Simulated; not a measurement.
```yaml
crystal:
  lattice:
    - [1.411, 0.81464123, 5.875666667]
    - [-1.411, 0.81464123, 5.875666667]
    - [0.0, -1.62928246, 5.875666667]
  atoms:
    - { symbol: Co, position: [0.0, 0.0, 0.0], spin: 2.0 }
    - { symbol: Cr, position: [0.5, 0.5, 0.5], spin: 3.0 }
    - { symbol: O, position: [0.8892, 0.8892, 0.8892] }
    - { symbol: O, position: [0.1108, 0.1108, 0.1108] }
magnetization:
  spin_polarized: true
kpoints:
  mp_grid: { grid: [11, 11, 11] }
scf:
  occupations: { method: fermi_dirac, width: 0.05 }
hamiltonian:
  xc: pbesol
  pseudopotentials: { kind: paw, paw: { folder: soft_1 }, xc_functional: pbe }
relax:
  f_tol: 0.015
  max_steps: 70
  cell: {}
output:
  forces: true
  stress: true
# title: CrCoO2: relaxing a made-up structure
# method: DFT, PBEsol, plane-wave PAW, files of the set soft_1, scalar-relativistic, ferromagnetic start, cell and ions relaxed at zero pressure; PAW set soft_1
# program: unnamed code
# settings: cutoff 420 eV, 11×11×11 k-mesh, Fermi-Dirac occupations, smearing width 0.05 eV, collinear spin, PAW set soft 1, starting moments 2 3 0 0 μB
# cost: 1 run, 51 s in all on 4 threads of Intel Xeon Platinum 8488C (Sapphire Rapids), shared host (the runs of this entry)
# notes: The run is spin-polarised, with a total moment of 1.00 μB a cell (absolute 4.84). The program’s warnings: seeded moment not kept.
# space group, relaxed: R-3m
# conventional cell: a = 2.891, b = 2.891, c = 17.151 Å; α = 90.0°, β = 90.0°, γ = 120.0°
# volume per atom: 10.35 Å³ (guess 10.13)
# total moment: 1.00 μB in the cell of 4 atoms
```

[Logs are printed without paths, hosts, clocks, repeated set-up lines and the standing remarks that a program may print on its own settings, such as how far it seeks lower states.]

[Hosts, paths, dates, database ids (printed as entryN), source tags and the programs' standing remarks are cut or masked in the printed files.]
